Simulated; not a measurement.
# Na on Nb(110): change of the work function

How does Na on the shortbridge site change the work function of Nb(110) as the layer fills?

Method: plane-wave DFT, RPBE, built-in PAW, in the first sound run; inputs show where later runs differ.

This is a report of a sequence of runs, with most program output left out.

## Step 1: The structure

The cell holds 4 atoms: 4 Nb. Its edges and angles: a = 2.858 Å, b = 2.858 Å, c = 25.000 Å, α = 90.0°, β = 90.0°, γ = 70.5°. Vacuum lies along c.

## Step 2: The clean slab

The bare slab comes first, as the zero from which every change is counted. The two lowest layers are held at bulk places and the upper ones relax. The dipole correction removes the false field that a one-sided slab makes across the periodic vacuum, so each face gets a flat vacuum level of its own.

input.yaml reads:

```yaml
crystal:
  lattice:
    - [2.3334523779, -1.65, 0.0]
    - [2.3334523779, 1.65, 0.0]
    - [0.0, 0.0, 25.0003571337]
  atoms:
    - { symbol: Nb, position: [0.0, 0.0, 0.3599948573] }
    - { symbol: Nb, position: [0.5, 0.5, 0.4533316191] }
    - { symbol: Nb, position: [0.0, 0.0, 0.5466683809] }
    - { symbol: Nb, position: [0.5, 0.5, 0.6400051427] }
kpoints:
  mp_grid: { grid: [11, 11, 1] }
hamiltonian:
  xc: rpbe
scf:
  occupations: { method: fermi_dirac, width: 0.1 }
  convergence: { dr2_threshold: 1.0e-08 }
efield:
  axis: 3
  dipole_correction: true
  ramp_position: 0.97
  ramp_width: 0.06
relax:
  f_tol: 0.02
  max_steps: 60
  constraints: [{ sites: [0, 1] }]
output:
  write_potential: true
  write_density: true
  volumetric_format: npy
```

Command:

```sh
> dft run input.yaml --threads 4 --pin off --max-ram 6144MiB --backend cpu --events-out ev --progress --plain --runs-dir out
```

Wall time 29 s (4 threads of Arm Neoverse N1, shared host); peak memory 0.58 GiB; 1.9 min of CPU time.

The steps of the relaxation:

| step | energy less that of the first step (eV) | largest force component (eV/Å) |
| --- | --- | --- |
| 1 | 0.0000 | 0.4309 |
| 2 | 0.0077 | 0.5360 |
| 3 | -0.0137 | 0.0100 |

Relaxation step 2 was tried and not accepted.

The run keeps the 4 symmetry operations that it works with, so distortions that break them were not tested.

The atoms that moved most (Å):

| atom | dx | dy | dz | length |
| --- | --- | --- | --- | --- |
| Nb3 | 0.000 | 0.000 | 0.058 | 0.058 |
| Nb4 | 0.000 | 0.000 | -0.008 | 0.008 |

The relaxed structure:

```xyz
4
Lattice="2.3335 -1.6500 0.0000 2.3335 1.6500 0.0000 0.0000 0.0000 25.0004" Properties=species:S:1:pos:R:3
Nb    0.0000    0.0000    9.0000
Nb    2.3335    0.0000   11.3335
Nb    0.0000    0.0000   13.7247
Nb    2.3335    0.0000   15.9925
```

This step gave:

```yaml
energy_at_zero_smearing: -18234.8653 eV
work_function_upper_face: 4.366 eV
work_function_lower_face: 4.395 eV
dipole_along_the_normal: 0.001234 e·Å
step_between_the_vacuum_levels: -0.02901 eV
```

Running mean over 2.333 Å of the planar mean; the ramp of the sawtooth is left out. The electron's electrostatic potential energy less the Fermi level by z:

| z (Å) | electron's electrostatic potential energy less the Fermi level (eV) |
| --- | --- |
| 4 | 4.39 |
| 5 | 4.37 |
| 6 | 4.20 |
| 7 | 2.66 |
| 8 | -5.95 |
| 9 | -11.1 |
| 10 | -11.0 |
| 11 | -11.0 |
| 12 | -10.6 |
| 13 | -10.6 |
| 14 | -11.1 |
| 15 | -11.7 |
| 16 | -11.2 |
| 17 | -5.89 |
| 18 | 2.66 |
| 19 | 4.18 |
| 20 | 4.35 |
| 21 | 4.36 |

The relaxation took 3 steps and lowered the energy by 0.014 eV; the largest force on the free atoms ends at 0.0100 eV/Å.

The work function of the upper face is 4.37 eV.

## Step 3: The covered slab, coverage 0.25 ML

System of this step: Na/Nb(110). The cell holds 17 atoms: 16 Nb and 1 Na. Cell: a = 5.716 Å, b = 5.716 Å, c = 28.149 Å, α = 90.0°, β = 90.0°, γ = 70.5°. Vacuum lies along c.

The clean slab as it ended is repeated in the plane and the adsorbate is set on one face; the cell's size fixes the coverage, and the k-mesh shrinks with it to keep the sampling density about even. Adsorbate and upper layers relax, since the dipole depends on the height.

input.yaml reads:

```yaml
crystal:
  lattice:
    - [4.6669047558, -3.3, 0.0]
    - [4.6669047558, 3.3, 0.0]
    - [0.0, 0.0, 28.1491609453]
  atoms:
    - { symbol: Nb, position: [0.0, 0.0, 0.3197253381] }
    - { symbol: Nb, position: [0.25, 0.25, 0.4026213215] }
    - { symbol: Nb, position: [0.0, 0.0, 0.487571783] }
    - { symbol: Nb, position: [0.25, 0.25, 0.5681350541] }
    - { symbol: Nb, position: [0.0, 0.5, 0.3197253381] }
    - { symbol: Nb, position: [0.25, 0.75, 0.4026213215] }
    - { symbol: Nb, position: [0.0, 0.5, 0.487571783] }
    - { symbol: Nb, position: [0.25, 0.75, 0.5681350541] }
    - { symbol: Nb, position: [0.5, 0.0, 0.3197253381] }
    - { symbol: Nb, position: [0.75, 0.25, 0.4026213215] }
    - { symbol: Nb, position: [0.5, 0.0, 0.487571783] }
    - { symbol: Nb, position: [0.75, 0.25, 0.5681350541] }
    - { symbol: Nb, position: [0.5, 0.5, 0.3197253381] }
    - { symbol: Nb, position: [0.75, 0.75, 0.4026213215] }
    - { symbol: Nb, position: [0.5, 0.5, 0.487571783] }
    - { symbol: Nb, position: [0.75, 0.75, 0.5681350541] }
    - { symbol: Na, position: [0.0, 0.25, 0.6802746619] }
kpoints:
  mp_grid: { grid: [6, 6, 1] }
hamiltonian:
  xc: rpbe
scf:
  occupations: { method: fermi_dirac, width: 0.1 }
  convergence: { dr2_threshold: 1.0e-08 }
efield:
  axis: 3
  dipole_correction: true
  ramp_position: 0.97
  ramp_width: 0.06
relax:
  f_tol: 0.02
  max_steps: 60
  constraints: [{ sites: [0, 1, 4, 5, 8, 9, 12, 13] }]
output:
  bader: true
  dos: { projected: true, e_range: [-8, 4] }
  write_potential: true
  write_density: true
  volumetric_format: npy
  elf: true
```

Elapsed: 11 min, on 4 threads; peak memory 3.6 GiB; 41 min of CPU time.

Step by step:

| step | energy less that of the first step (eV) | largest force component (eV/Å) |
| --- | --- | --- |
| 1 | 0.0000 | 0.4499 |
| 2 | -0.0282 | 0.3886 |
| 3 | -0.0997 | 0.2143 |
| 4 | -0.1139 | 0.0392 |
| 5 | -0.1143 | 0.0065 |

The run keeps the 2 symmetry operations that it works with, so distortions that break them were not tested.

The atoms that moved most (Å):

| atom | dx | dy | dz | length |
| --- | --- | --- | --- | --- |
| Na17 | 0.000 | 0.000 | -0.280 | 0.280 |
| Nb8 | 0.007 | 0.002 | 0.086 | 0.086 |
| Nb16 | -0.007 | -0.002 | 0.086 | 0.086 |
| Nb4 | 0.014 | -0.007 | 0.006 | 0.016 |
| Nb12 | -0.014 | 0.007 | 0.006 | 0.016 |
| Nb11 | -0.001 | -0.005 | -0.013 | 0.014 |
| Nb15 | 0.001 | 0.005 | -0.013 | 0.014 |

Final coordinates:

```
Nb Na
1.0
     4.66690   -3.30000    0.00000
     4.66690    3.30000    0.00000
     0.00000    0.00000   28.14916
Nb Na
16 1
Cartesian
  0.0000 0.0000 9.0000
  2.3335 0.0000 11.3335
  -0.0033 -0.0036 13.7249
  2.3473 -0.0066 15.9985
  2.3335 1.6500 9.0000
  4.6669 1.6500 11.3335
  2.3367 1.6536 13.7249
  4.6739 1.6524 16.0782
  2.3335 -1.6500 9.0000
  4.6669 -1.6500 11.3335
  2.3322 -1.6545 13.7114
  4.6531 -1.6434 15.9985
  4.6669 0.0000 9.0000
  7.0004 0.0000 11.3335
  4.6681 0.0045 13.7114
  6.9933 -0.0024 16.0782
  1.1667 0.8250 18.8695
```

This step gave:

```yaml
energy_at_zero_smearing: -74429.1296 eV
work_function_upper_face: 1.889 eV
work_function_lower_face: 4.382 eV
dipole_along_the_normal: 0.4243 e·Å
step_between_the_vacuum_levels: -2.492 eV
```

Running mean over 2.333 Å of the planar mean; the ramp of the sawtooth is left out. Table of electron's electrostatic potential energy less the Fermi level by z:

z (Å), electron's electrostatic potential energy less the Fermi level (eV) and a bar from the least value:
```
      3.5        4.4 ##############################
      4.0        4.4 ##############################
      4.5        4.4 ##############################
      5.0        4.4 ##############################
      5.5        4.3 ##############################
      6.0        4.2 ##############################
      6.5        3.8 #############################
      7.0        2.6 ###########################
      7.5       -0.7 ####################
      8.0       -6.0 ##########
      8.5      -10.0 ##
      9.0      -11.1 
      9.5      -11.1 
     10.0      -11.0 
     10.5      -11.0 
     11.0      -11.0 
     11.5      -10.9 #
     12.0      -10.7 #
     12.5      -10.5 #
     13.0      -10.6 #
     13.5      -10.9 #
     14.0      -11.0 
     14.5      -11.1 
     15.0      -11.2 
     15.5      -11.2 
     16.0      -11.1 
     16.5      -10.1 ##
     17.0       -6.6 #########
     17.5       -1.8 ##################
     18.0        0.7 #######################
     18.5        1.2 ########################
     19.0        1.0 ########################
     19.5        0.9 #######################
     20.0        1.2 ########################
     20.5        1.6 #########################
     21.0        1.8 #########################
     21.5        1.8 #########################
     22.0        1.9 #########################
     22.5        1.9 #########################
     23.0        1.9 #########################
     23.5        1.9 #########################
     24.0        1.9 #########################
     24.5        1.9 #########################
     25.0        1.9 #########################
```

The density of states has structure finer than the step of the table below, so its rows give means over 0.2 eV, whole bins alone (the curve runs from -8 to 1.41 eV). Peaks (eV: height): -2.77: 32.6, -1.50: 40.7, -1.35: 44.3, -1.20: 42.4, -0.99: 30.2, -0.42: 30.5, -0.24: 27.3.

The density of states by energy, zero at the Fermi level; means over each step:

| energy (eV) | density of states (states/eV a cell) |
| --- | --- |
| -5.8 | 0 |
| -5.6 | 0.0293 |
| -5.4 | 0.834 |
| -5.2 | 0.896 |
| -5.0 | 1.00 |
| -4.8 | 1.07 |
| -4.6 | 1.37 |
| -4.4 | 2.23 |
| -4.2 | 2.74 |
| -4.0 | 2.95 |
| -3.8 | 3.09 |
| -3.6 | 3.43 |
| -3.4 | 13.6 |
| -3.2 | 17.9 |
| -3.0 | 15.4 |
| -2.8 | 21.8 |
| -2.6 | 24.6 |
| -2.4 | 24.9 |
| -2.2 | 16.3 |
| -2.0 | 14.0 |
| -1.8 | 9.91 |
| -1.6 | 25.0 |
| -1.4 | 32.6 |
| -1.2 | 31.1 |
| -1.0 | 24.0 |
| -0.8 | 21.6 |
| -0.6 | 25.6 |
| -0.4 | 27.4 |
| -0.2 | 24.2 |
| 0.0 | 24.0 |
| 0.2 | 19.9 |
| 0.4 | 10.8 |
| 0.6 | 14.6 |
| 0.8 | 14.7 |
| 1.0 | 16.2 |
| 1.2 | 15.7 |

Projected DOS per atom over height of the atomic layer and energy from the Fermi level. Layers: Nb4 Nb4 Nb4 Nb4 Na from below.

Ten even steps from '_' (0.00 states/eV) to '@' (2.31 states/eV), each cell a mean:
```
==::::==--
==::::==::
++::::==..
**++++**__
@@++++**__
##++++%%..
%%@@@@@@::
::------__
++++==++__
++******__
--++++--__
..::::..__
__________
__________
__________
__________
__________
__________
__________
__________
__________
__________
```
Columns: height of the atomic layer (Å) from 9 to 18.9 (not evenly spaced); rows upwards: energy from the Fermi level (eV) from -7.96 to 1.34.

Valence density in the ca plane at fractional y = 0.250, with atoms of Nb and Na within 0.2 Å of it. It is the smooth field of the valence electrons, not physical close to the nuclei.

Values in units of 1e0 e/Å³, 8 rows by 16 columns, each cell a mean:
```
0.2 0.6 0.7 0.2 0.3 0.3 0.8 0.4 0.1 5.0 0.4 0.0 0.0 0.0 0.0 0.0
0.2 2.8 3.3 0.3 0.2 0.5 4.0 1.8 0.1 0.1 0.0 0.0 0.0 0.0 0.0 0.0
0.2 2.2 2.6 0.3 0.2 0.4 3.4 1.4 0.1 0.0 0.0 0.0 0.0 0.0 0.0 0.0
0.2 0.4 0.4 0.2 0.3 0.2 0.5 0.2 0.0 0.0 0.0 0.0 0.0 0.0 0.0 0.0
0.2 0.6 0.7 0.2 0.3 0.3 0.9 0.4 0.0 0.0 0.0 0.0 0.0 0.0 0.0 0.0
0.2 2.8 3.3 0.3 0.2 0.5 4.1 1.9 0.1 0.0 0.0 0.0 0.0 0.0 0.0 0.0
0.2 2.2 2.6 0.3 0.2 0.4 3.2 1.4 0.1 0.3 0.0 0.0 0.0 0.0 0.0 0.0
0.2 0.4 0.4 0.2 0.3 0.2 0.5 0.2 0.2 8.6 0.7 0.0 0.0 0.0 0.0 0.0
```
Columns run along c (16.0 Å, from fractional 0.34 to 0.90 of the cell), rows up along a (5.7 Å). Atoms in or near the plane, at fractional coordinates: Nb at (0.40, 0.25), Nb at (0.57, 0.25), Nb at (0.40, 0.75), Nb at (0.57, 0.75), Na at (0.67, 0.00).

ELF in the ca plane at fractional y = 0.250, with atoms of Nb and Na within 0.2 Å of it. It is the smooth field of the valence electrons, not physical close to the nuclei.

Ten even steps from '0' (0.00) to '9' (0.74), each cell a mean:
```
45533333564334554333344047675001232100000000
45336873355334533687323115651001321000000000
55369897345445536989721200100002221000000000
65379379445546538838931221000112110000000000
55369897345445537989821233222221100000000000
45336873355334533787412333322110000000000000
45533333564334554343334443321100000000000000
45643334664334565333344443321100000000000000
45424543454334543464223333322110000000000000
45348995345435535999621233322211000000000000
55379588345446538858931232111122100000000000
55379588345446538858931210000012210000000000
45348995245445534999522102320001321000000000
45423543455334543454233137773001332100000000
45643334664334565433454056376101232100000000
```
Columns run along c (16.0 Å, from fractional 0.34 to 0.90 of the cell), rows up along a (5.7 Å). Atoms in or near the plane, at fractional coordinates: Nb at (0.40, 0.25), Nb at (0.57, 0.25), Nb at (0.40, 0.75), Nb at (0.57, 0.75), Na at (0.67, 0.00).

Electrostatic potential energy in the ca plane at fractional y = 0.250, with atoms of Nb and Na within 0.2 Å of it. With pseudopotentials it is smooth inside the atoms' cores, unlike the true potential.

Values in eV, 8 rows by 16 columns, each cell a mean:
```
  4  -7  -9   5   3   4 -11  -2   3 -30  -3   5   6   7   7   7
  3 -42 -49   2   5  -3 -58 -28   4   3   4   6   7   7   7   7
  3 -34 -40   3   4  -1 -50 -22   6   7   6   7   7   7   7   7
  4  -1  -2   5   2   5  -4   1   7   7   7   7   7   7   7   7
  4  -7  -9   5   3   4 -13  -3   7   7   7   7   7   7   7   7
  3 -43 -49   2   5  -3 -60 -29   5   6   6   6   7   7   7   7
  3 -34 -40   3   4  -1 -48 -21   4  -1   3   6   6   7   7   7
  4  -1  -2   5   2   5  -3   2   2 -45  -5   5   6   7   7   7
```
Columns run along c (16.0 Å, from fractional 0.34 to 0.90 of the cell; values clipped at the 3rd and 97th percentile), rows up along a (5.7 Å). Atoms in or near the plane, at fractional coordinates: Nb at (0.40, 0.25), Nb at (0.57, 0.25), Nb at (0.40, 0.75), Nb at (0.57, 0.75), Na at (0.67, 0.00).

The relaxation took 5 steps and lowered the energy by 0.11 eV; the largest force on the free atoms ends at 0.0065 eV/Å.

By hand: a sheet of dipoles makes a step −p/(ε₀A) in the electron's potential. With e/ε₀ = 180.95 V·Å, p = 0.4243 e·Å and A = 30.80 Å², that is −180.95 × (0.4243) / 30.80 = -2.492 eV, and the two vacuum levels of the run differ by -2.492 eV.

The covered face has 1.89 eV, -2.48 eV against the clean one; the bare back face has moved by -0.01 eV, a measure of how thin the slab is.

## Step 4: Adsorbate added, coverage 0.5 ML

System of this step: Na/Nb(110). The cell holds 18 atoms: 16 Nb and 2 Na. Its edges and angles: a = 5.716 Å, b = 5.716 Å, c = 28.149 Å, α = 90.0°, β = 90.0°, γ = 70.5°. Vacuum lies along c.

Another coverage, to see how the dipoles act on each other as their distance changes.

Edit input.yaml of step 3 so:

```diff
@@ -23,2 +23,3 @@
     - { symbol: Na, position: [0.0, 0.25, 0.6802746619] }
+    - { symbol: Na, position: [0.5, 0.75, 0.6802746619] }
 kpoints:
@@ -45,2 +46 @@
   volumetric_format: npy
-  elf: true
```

Wall time 9.1 min (4 threads); peak memory 3.7 GiB.

Relaxation path:

| step | energy less that of the first step (eV) | largest force component (eV/Å) |
| --- | --- | --- |
| 1 | 0.0000 | 0.3155 |
| 2 | -0.0514 | 0.1918 |
| 3 | -0.0852 | 0.0511 |
| 4 | -0.0876 | 0.0032 |

The run keeps the 4 symmetry operations that it works with, so distortions that break them were not tested.

The atoms that moved most (Å):

| atom | dx | dy | dz | length |
| --- | --- | --- | --- | --- |
| Na18 | 0.000 | 0.000 | -0.183 | 0.183 |
| Na17 | 0.000 | 0.000 | -0.183 | 0.183 |
| Nb4 | 0.004 | -0.011 | 0.051 | 0.052 |
| Nb12 | -0.004 | 0.011 | 0.051 | 0.052 |
| Nb16 | 0.004 | -0.011 | 0.051 | 0.052 |
| Nb8 | -0.004 | 0.011 | 0.051 | 0.052 |
| Nb15 | -0.001 | 0.000 | -0.010 | 0.010 |
| Nb7 | 0.001 | 0.000 | -0.010 | 0.010 |

This step gave:

```
energy at zero smearing        : -75918.3435 eV
work function, upper face      : 2.333 eV
work function, lower face      : 4.377 eV
dipole along the normal        : 0.3479 e·Å
step between the vacuum levels : -2.044 eV
```

Running mean over 2.333 Å of the planar mean; the ramp of the sawtooth is left out. The electron's electrostatic potential energy less the Fermi level by z:

| z (Å) | electron's electrostatic potential energy less the Fermi level (eV) |
| --- | --- |
| 4 | 4.37 |
| 5 | 4.36 |
| 6 | 4.18 |
| 7 | 2.65 |
| 8 | -5.97 |
| 9 | -11.1 |
| 10 | -11.0 |
| 11 | -11.0 |
| 12 | -10.7 |
| 13 | -10.7 |
| 14 | -11.0 |
| 15 | -11.1 |
| 16 | -11.2 |
| 17 | -6.78 |
| 18 | -0.576 |
| 19 | -0.949 |
| 20 | -0.231 |
| 21 | 1.72 |
| 22 | 2.18 |
| 23 | 2.30 |
| 24 | 2.33 |
| 25 | 2.33 |

The density of states has structure finer than the step of the table below, so its rows give means over 0.25 eV, whole bins alone (the curve runs from -8 to 1.38 eV). Peaks (eV: height): -2.770: 32.1, -2.410: 30.4, -1.530: 50.2, -1.350: 34.2, -1.200: 44.6, -0.600: 32.8, -0.270: 32.3.

Density of states against energy, zero at the Fermi level; means over each step:

energy (eV), density of states (states/eV a cell) and a bar:
```
    -5.75        0.0 
    -5.50        0.4 
    -5.25        1.0 #
    -5.00        1.0 #
    -4.75        1.1 #
    -4.50        2.0 ##
    -4.25        2.6 ##
    -4.00        3.1 ###
    -3.75        2.9 ##
    -3.50        7.8 ######
    -3.25       18.3 ###############
    -3.00       15.2 ############
    -2.75       23.8 ###################
    -2.50       25.0 ####################
    -2.25       19.0 ###############
    -2.00       14.9 ############
    -1.75       13.5 ###########
    -1.50       37.2 ##############################
    -1.25       29.2 ########################
    -1.00       23.7 ###################
    -0.75       19.6 ################
    -0.50       28.9 #######################
    -0.25       26.7 ######################
     0.00       25.0 ####################
     0.25       18.9 ###############
     0.50       15.1 ############
     0.75       15.9 #############
     1.00       14.6 ############
     1.25       15.7 #############
```

Projected DOS per atom over height of the atomic layer and energy from the Fermi level. Layers: Nb4 Nb4 Nb4 Nb4 Na2 from below.

Ten even steps from '0' (0.00 states/eV) to '9' (2.24 states/eV), each cell a mean:
```
42241
42252
52252
75671
96660
75570
89891
23352
55450
66660
35530
12210
00000
00000
00000
00000
00000
00000
00000
00000
00000
00000
```
Columns: height of the atomic layer (Å) from 9 to 19.0 (not evenly spaced); rows upwards: energy from the Fermi level (eV) from -7.96 to 1.34.

The relaxation took 4 steps and lowered the energy by 0.088 eV; the largest force on the free atoms ends at 0.0032 eV/Å.

The covered face has 2.33 eV, -2.03 eV against the clean one; the bare back face has moved by -0.02 eV, a measure of how thin the slab is.

## Step 5: Work function against coverage

This step: plane-wave DFT, RPBE, built-in PAW; work function against coverage.

The runs are now put side by side.

Numbers from this step:

```yaml
work_function_of_the_clean_face: 4.366 eV
largest_change_of_the_work_function: -2.477 eV
```

Table of work function of the covered face by coverage:

| coverage (adsorbates/nm²) | work function of the covered face (eV) |
| --- | --- |
| 0.00 | 4.37 |
| 3.25 | 1.89 |
| 6.49 | 2.33 |

The dipole per adsorbate comes from the change of the cell's dipole. Coverage, by row:

| coverage (1/nm²) | coverage (ML) | work function (eV) | change (eV) | dipole per adsorbate, positive end outwards (debye) | mean height of the added atoms over the highest substrate atom (Å) |
| --- | --- | --- | --- | --- | --- |
| 3.247 | 0.25 | 1.889 | -2.477 | 2.014 | 2.791 |
| 6.493 | 0.5 | 2.333 | -2.033 | 0.824 | 2.923 |

(Part 1 of 2 ends here.)

[Logs are printed without paths, hosts, clocks, repeated set-up lines and the standing remarks that a program may print on its own settings, such as how far it seeks lower states.]

[Hosts, paths, dates, database ids (printed as entryN), source tags and the programs' standing remarks are cut or masked in the printed files.]

[Maps of the electrostatic potential energy from the program leave out the sawtooth potential of an applied field or a dipole correction, so their vacuum need not be flat; planar profiles and work functions include it.]

[The density of states shown here was stored with 400 of the rows of the run's finer table, so its peaks can read low, often by over a quarter, or be missed, and its means over a window can be off by a tenth or more.]
